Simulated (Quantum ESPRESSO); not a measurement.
## BN (001), zinc blende: the electronic dielectric constant against in-plane strain

How does ε∞, from linear response (ph.x, fixed occupations, ions clamped), follow the in-plane strain?

Calculated with Quantum ESPRESSO 7.5, PBEsol, GBRV 1.5 ultrasoft potentials, cutoff 680 eV, Fermi–Dirac smearing 0.02 eV, k-mesh 11×11×8, no spin polarisation, no spin-orbit coupling.

| in-plane strain (%) | V (Å³/atom) | ε_xx | ε_yy | ε_zz | mean | gap (eV) |
| --- | --- | --- | --- | --- | --- | --- |
| −3 | 5.594 | 4.521 | 4.521 | 4.729 | 4.590 | 3.923 |
| −1 | 5.775 | 4.586 | 4.586 | 4.654 | 4.609 | 4.173 |
| 0 | 5.865 | 4.623 | 4.623 | 4.622 | 4.622 | 4.292 |
| 1 | 5.955 | 4.662 | 4.662 | 4.593 | 4.639 | 4.018 |
| 2 | 6.045 | 4.704 | 4.704 | 4.568 | 4.659 | 3.761 |
| 3 | 6.135 | 4.748 | 4.748 | 4.546 | 4.681 | 3.520 |

**Question.** Give the mean ε∞ and the long-wavelength refractive index at x = -2, a row left out above (x is the first column).

Least squares with ε = e0 + e1 x + e2 x² gives e0 = 4.6224, e1 = 0.015186 and e2 = 0.001464. At x = -2 this is 4.598, so n = √ε = 2.144 as an average over directions. The run itself gives 4.598, so the estimate misses by 0.000, a rounding's worth.

Along the table the mean ε∞ doesn't follow the smallest gap simply. Semilocal functionals tend to give ε∞ too large, the k-mesh wasn't converged for it (a zone-centred mesh of this size overestimates it where the gap is small), and polar lattice vibrations add to the static constant, which isn't calculated here.

Wall times in the study that this comes from, which may hold more runs than are used here (Quantum ESPRESSO's pw.x, PBEsol, BN, cutoff 680.3 eV), all on 4 MPI ranks of Arm Neoverse N1, shared host:

| run | atoms | k-mesh | runs | wall time |
| --- | --- | --- | --- | --- |
| cell relaxation | 2 | 13×13×13 | 1 | 6.7 s |
| cell relaxation, bands at fixed density and linear response | 4 | 11×11×8 | 7 | 67 to 84 s each |
